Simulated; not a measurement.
System: VSe2 monolayer (1T).

The cell holds 3 atoms: 1 V and 2 Se. Cell: a = 3.263 Å, b = 3.263 Å, c = 29.927 Å, α = 90.0°, β = 90.0°, γ = 120.0°. Vacuum lies along c.

```
V Se
1.0
     3.26347    0.00000    0.00000
    -1.63173    2.82625    0.00000
     0.00000    0.00000   29.92720
V Se
1 2
Direct
  0.00000 0.00000 0.33414
  0.33333 0.66667 0.38689
  0.66667 0.33333 0.28140
```

Method: DFT PBEsol, scalar-relativistic, plane waves, PAW. Settings: cutoff 420 eV, 20×20×1 k-mesh, 4×4×1 q-mesh, Gaussian occupations, smearing width 0.15 eV, collinear spin, starting moments 0.38 0 0 μB. The run is spin-polarised. Values taken over the cell's volume include its vacuum. The ferromagnetic order comes from parallel starting moments and need not be the ground state. With no gap, or one that is small against the smearing, the frequencies hang on the k mesh and the smearing, most of all near Kohn anomalies. In a sheet or slab the interpolated bending branch near Γ is rough, since the rotational sum rule isn't imposed. A phonon run warned that its eigensolver left some bands unconverged in a pass. The starting cell was built on a prototype and not taken from a measurement.

Phonopy on the run's constants, 19x19x1 mesh, Gaussian sigma 2.8 cm-1. Interpolated from a 4×4×1 q mesh.

Q: Predict the partial phonon density of states against wavenumber.

The top quarter of the spectrum is 72 % motion of V, the lightest element. The most distinct maxima of the partial phonon density of states (Se) lie at 115, 168, 200 and 235 cm⁻¹, the highest at 168 cm⁻¹.

The partial phonon density of states has structure finer than the step of the table below, so its rows give means over 10 cm⁻¹, whole bins alone (the curve runs from -10 to 388 cm⁻¹). Peaks (cm⁻¹: height): Se 115.2: 0.0389, 167.8: 0.101, 200.4: 0.0508, 235.4: 0.0236; V 50.1: 0.00992, 115.2: 0.0203, 167.8: 0.0251, 250.5: 0.0268, 303.1: 0.0202, 325.6: 0.00867.

Table of partial phonon density of states by wavenumber; means over each step; values in 1/cm⁻¹/cell:

```
wavenumber (cm⁻¹)       Se        V
                0  0.00197  0.00109
               10  0.00361  0.00186
               20  0.00798  0.00529
               30  0.00977  0.00683
               40   0.0110  0.00688
               50   0.0120  0.00931
               60  0.00943  0.00710
               70   0.0101  0.00775
               80   0.0119  0.00847
               90   0.0122  0.00792
              100   0.0176   0.0107
              110   0.0265   0.0141
              120   0.0302   0.0163
              130   0.0158  0.00937
              140   0.0114  0.00292
              150   0.0357  0.00297
              160   0.0492  0.00695
              170   0.0866   0.0188
              180   0.0497  0.00551
              190   0.0417  0.00525
              200   0.0433  0.00554
              210   0.0149  0.00486
              220  0.00603  0.00380
              230   0.0118  0.00701
              240   0.0195   0.0138
              250   0.0172   0.0222
              260  0.00715   0.0122
              270  0.00195  0.00437
              280  0.00202  0.00542
              290  0.00295  0.00853
              300  0.00489   0.0149
              310  0.00409   0.0126
              320  0.00236  0.00728
              330  0.00199  0.00619
              340  0.00180  0.00559
              350  0.00163  0.00505
              360  0.00139  0.00431
              370   3.7e-4  0.00113
              380   7.0e-7   4.0e-6
```

Cost of the run (DFPT phonons, PBEsol, spin-polarised, VSe2, 3 atoms, k-mesh 20×20×1, cutoff 420 eV, q-mesh 4×4×1): 16 min of wall time on 8 threads of Arm Neoverse V2, shared host.

[Logs are printed without paths, hosts, clocks, repeated set-up lines and the standing remarks that a program may print on its own settings, such as how far it seeks lower states.]

[Hosts, paths, dates, database ids (printed as entryN), source tags and the programs' standing remarks are cut or masked in the printed files.]
